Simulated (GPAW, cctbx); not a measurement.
# (ZnTe)3(HgTe)3: the scripts behind a bonding study

Short scripts, each with its output. The cell is a (ZnTe)3(HgTe)3 superlattice along [001] of the zinc-blende type, started at the mean lattice constant and relaxed freely, with no substrate.

### 1. Build the all-electron density and subtract free atoms

```text
cell
1.0
     4.531925950    0.000000000    0.000000000
     0.000000000    4.531925950    0.000000000
     0.000000000    0.000000000   19.250652210
Hg Te Zn
3 6 3
Direct
0.500000000 0.500000000 0.319673280
0.000000000 0.000000000 0.500000000
0.500000000 0.500000000 0.680326720
0.500000000 0.000000000 0.923534130
0.000000000 0.500000000 0.076465870
0.500000000 0.000000000 0.228738740
0.000000000 0.500000000 0.409876770
0.500000000 0.000000000 0.590123230
0.000000000 0.500000000 0.771261260
0.000000000 0.000000000 0.847071430
0.500000000 0.500000000 0.000000000
0.000000000 0.000000000 0.152928570
```

```python
import numpy as np
from ase.io import read
from ase.units import Bohr
from gpaw import GPAW, PW, FermiDirac
from gpaw.calculator import GPAW as OldGPAW
from gpaw.mpi import serial_comm, world
from scipy.special import erfc
from scipy.spatial import cKDTree

atoms = read("cell.vasp")
atoms.calc = GPAW(mode=PW(450), xc="PBE", kpts={"size": (6, 6, 2), "gamma": True},
                 occupations=FermiDirac(0.1), maxiter=120, symmetry={"tolerance": 1e-5}, txt="scf.txt")
atoms.get_potential_energy()
rho = atoms.calc.get_all_electron_density(gridrefinement=2)
moments = atoms.get_magnetic_moments() if atoms.calc.get_number_of_spins() == 2 else np.zeros(len(atoms))
total = atoms.get_magnetic_moment() if moments.any() else 0.0
if world.rank == 0:
    free = OldGPAW(mode=PW(450), xc="PBE", txt=None, communicator=serial_comm)
    neutral = atoms.copy()
    neutral.set_initial_magnetic_moments(None)
    free.initialize(neutral)
    free.set_positions(neutral)
    drho = rho - free.get_all_electron_density(gridrefinement=2)
    # GPAW starts from confined atoms: exchange their smooth part for that of the datasets' free atoms
    h = np.stack(np.meshgrid(*[np.fft.fftfreq(n, 1 / n) for n in drho.shape], indexing="ij"), -1)
    gabs = np.linalg.norm(h @ atoms.cell.reciprocal(), axis=-1)
    tails = np.fft.fftn(free.get_pseudo_density(gridrefinement=2))
    g, form, v0 = np.linspace(0, gabs.max(), 1500), {}, 0
    for e in set(atoms.symbols):
        idx = atoms.symbols.search(e)
        d = free.setups[idx[0]].data
        r, w = d.rgd.r_g * Bohr, d.rgd.r_g**2 * d.rgd.dr_g
        j0 = np.sinc(2 * g[:, None] * r)
        smooth = sum(f * p**2 for f, p in zip(d.f_j, d.phit_jg)) + np.sqrt(4 * np.pi) * d.nct_g
        full = sum(f * p**2 for f, p in zip(d.f_j, d.phi_jg)) + np.sqrt(4 * np.pi) * d.nc_g
        phase = sum(np.exp(-2j * np.pi * h @ s) for s in atoms.get_scaled_positions()[idx])
        tails -= np.interp(gabs, g, j0 @ (smooth * w)) * phase * drho.size / atoms.get_volume()
        form[e] = j0 @ (full * w)
        v0 += 2 * np.pi / 3 * 14.3996 * (full * w * r**2).sum() * len(idx)  # V A^3
    tails *= 0.5 * erfc((gabs - 1.8) / 0.25)  # the tails differ at long wavelengths alone
    drho += np.fft.ifftn(tails).real  # crystal minus superposed spherical free atoms
    np.save("drho.npy", drho)
    dv = atoms.get_volume() / drho.size
    print("grid", drho.shape, " electrons %.3f" % (rho.sum() * dv), " moved by bonding %.3f e" % (abs(drho).sum() * dv / 2))
    pts = np.indices(drho.shape).reshape(3, -1).T / drho.shape @ atoms.cell
    shifts = (np.indices((3, 3, 3)).reshape(3, -1).T - 1) @ atoms.cell
    images = (atoms.positions[None] + shifts[:, None]).reshape(-1, 3)
    dist, idx = cKDTree(images).query(pts, k=4)
    out = drho.ravel()[dist[:, 0] > 0.5]
    print("deformation density beyond 0.5 A of the nuclei: max %.3f, min %.3f e/A^3" % (out.max(), out.min()))
    tie = dist < dist[:, :1] + 1e-4
    q = -np.bincount((idx % len(atoms))[tie], (drho.ravel()[:, None] / tie.sum(1, keepdims=True) * tie)[tie], len(atoms)) * dv
    print("atom        x       y       z   Voronoi charge  moment")
    for a, s, c, m in zip(atoms, atoms.get_scaled_positions(), q, moments):
        print("%-2s%-3d %7.4f %7.4f %7.4f %10.3f %10.2f" % (a.symbol, a.index + 1, *s, c, m))
    np.savez("free.npz", g=g, **form)
    print("mean inner potential of superposed free atoms %.3f V" % (v0 / atoms.get_volume()))
    print("total magnetic moment %.3f muB" % total)
```

```console
$ OMP_NUM_THREADS=1 mpirun -n 4 gpaw python run.py > gpaw.log
```

```text
grid (48, 48, 192)  electrons 642.000  moved by bonding 2.208 e
deformation density beyond 0.5 A of the nuclei: max 0.126, min -0.065 e/A^3
atom        x       y       z   Voronoi charge  moment
Hg1    0.5000  0.5000  0.3197      0.177       0.00
Hg2    0.0000  0.0000  0.5000      0.175       0.00
Hg3    0.5000  0.5000  0.6803      0.177       0.00
Te4    0.5000  0.0000  0.9235     -0.147       0.00
Te5    0.0000  0.5000  0.0765     -0.147       0.00
Te6    0.5000  0.0000  0.2287     -0.160       0.00
Te7    0.0000  0.5000  0.4099     -0.174       0.00
Te8    0.5000  0.0000  0.5901     -0.174       0.00
Te9    0.0000  0.5000  0.7713     -0.160       0.00
Zn10   0.0000  0.0000  0.8471      0.143       0.00
Zn11   0.5000  0.5000  0.0000      0.148       0.00
Zn12   0.0000  0.0000  0.1529      0.143       0.00
mean inner potential of superposed free atoms 14.020 V
total magnetic moment 0.000 muB
```

Time: 2.2 min on 4 cores of Arm Neoverse V1 (shared host), peak memory 1.5 GiB.

### 2. Fourier-transform the difference

```python
from cctbx import adptbx, crystal, miller, xray
from cctbx.eltbx import tiny_pse
import numpy as np

cs = crystal.symmetry(unit_cell=(4.5319, 4.5319, 19.2507, 90, 90, 90), space_group_symbol='Hall: P -4 -2')  # P-4m2
atoms = [  # label, site, U (iso, or U11 U22 U33 U12 U13 U23 in A^2), occupancy
    ("Hg1", (0.5, 0.5, 0.31967), 0.0000, 1),
    ("Hg2", (0, 0, 0.5), 0.0000, 1),
    ("Te1", (0.5, 0, 0.92353), 0.0000, 1),
    ("Te2", (0.5, 0, 0.22874), 0.0000, 1),
    ("Te3", (0, 0.5, 0.40988), 0.0000, 1),
    ("Zn1", (0, 0, 0.84707), 0.0000, 1),
    ("Zn2", (0.5, 0.5, 0), 0.0000, 1),
]
xs = xray.structure(crystal_symmetry=cs)
for label, site, u, occ in atoms:
    u = adptbx.u_cif_as_u_star(cs.unit_cell(), u) if isinstance(u, tuple) else u
    xs.add_scatterer(xray.scatterer(label, site=site, u=u, occupancy=occ))
xs.scattering_type_registry(table="wk1995")
drho = np.load("drho.npy")
T = np.array([[1, 0, 0], [0, 1, 0], [0, 0, 1]])  # conventional axes in terms of the primitive ones
dF = np.fft.ifftn(drho) * 395.37669  # electrons a conventional cell, indexed by primitive hkl
ms = miller.build_set(cs, anomalous_flag=False, d_min=0.9).sort("resolution")
iam = ms.structure_factors_from_scatterers(xs, algorithm="direct").f_calc()
p1 = xs.expand_to_p1()
z = np.array([tiny_pse.table(sc.scattering_type).atomic_number() for sc in p1.scatterers()])
x = np.array(p1.sites_frac())
free = np.load("free.npz")
print("static structure factors of the conventional cell: F in electrons, V (Mott-Bethe) in volts")
print("   h  k  l      d  |F| table  |F| free   |F| DFT   change   |V| free  |V| DFT  change %")
for h, d, table in list(zip(ms.indices(), ms.d_spacings().data(), iam.data()))[:16]:
    df = dF[tuple(np.rint(np.linalg.solve(T, h)).astype(int))]
    phase = np.exp(2j * np.pi * x @ h)
    f = sum(np.interp(1 / d, free["g"], free[sc.scattering_type]) * p for sc, p in zip(p1.scatterers(), phase))
    fz = (z * phase).sum()
    c = 14.3996 * d * d / (np.pi * cs.unit_cell().volume())
    v0, v1 = abs(fz - f) * c, abs(fz - f - df) * c
    print("%4d%3d%3d %7.4f %9.3f %9.3f %9.3f %8.3f %9.3f %8.3f %8s" % (h + (d, abs(table), abs(f), abs(f + df), abs(f + df) - abs(f), v0, v1, "%.1f" % (100 * (v1 / v0 - 1)) if v0 > 0.02 else "-")))
```

```console
$ python run.py
```

```text
static structure factors of the conventional cell: F in electrons, V (Mott-Bethe) in volts
   h  k  l      d  |F| table  |F| free   |F| DFT   change   |V| free  |V| DFT  change %
   0  0  1 19.2507    65.021    65.045    65.034   -0.011     0.447    0.493     10.3
   0  0  2  9.6253     9.678     9.674     9.668   -0.007     0.064    0.071     11.0
   0  0  3  6.4169    32.408    32.370    32.319   -0.051     0.223    0.248     10.9
   0  0  4  4.8127    22.167    22.134    22.076   -0.058     0.155    0.170     10.2
   1  0  0  4.5319    47.743    47.697    47.675   -0.022     0.548    0.554      1.0
   1  0  1  4.4113     7.465     7.458     7.453   -0.005     0.088    0.089      1.5
   1  0  2  4.1002   128.225   128.151   128.065   -0.085     1.708    1.724      0.9
   0  0  5  3.8501    85.426    85.311    84.959   -0.352     0.515    0.576     11.7
   1  0  3  3.7018   396.406   396.484   396.589    0.105     7.304    7.273     -0.4
   1  0  4  3.2993    68.753    68.789    68.931    0.142     1.243    1.224     -1.6
   0  0  6  3.2084    33.603    33.374    32.681   -0.693     0.656    0.574    -12.6
   1  1  0  3.2045    26.095    25.837    25.033   -0.804     0.933    0.837    -10.3
   1  1  1  3.1610    92.377    92.401    92.474    0.073     1.085    1.076     -0.8
   1  1  2  3.0405    14.842    14.849    14.856    0.007     0.179    0.178     -0.4
   1  0  5  2.9342    29.123    29.146    29.155    0.009     0.393    0.391     -0.5
   1  1  3  2.8669    53.561    53.596    53.602    0.005     0.668    0.668     -0.1
```

Time: 0.48 s on 1 core of Arm Neoverse V1 (shared host), peak memory 0.09 GiB.

[Outputs are excerpts: Python notices, other lines and further rows are left out; steps that failed or that the build refused (PBEsol, TPSS) are not shown.]

[Logs are printed without paths, hosts, clocks, repeated set-up lines and the standing remarks that a program may print on its own settings, such as how far it seeks lower states.]
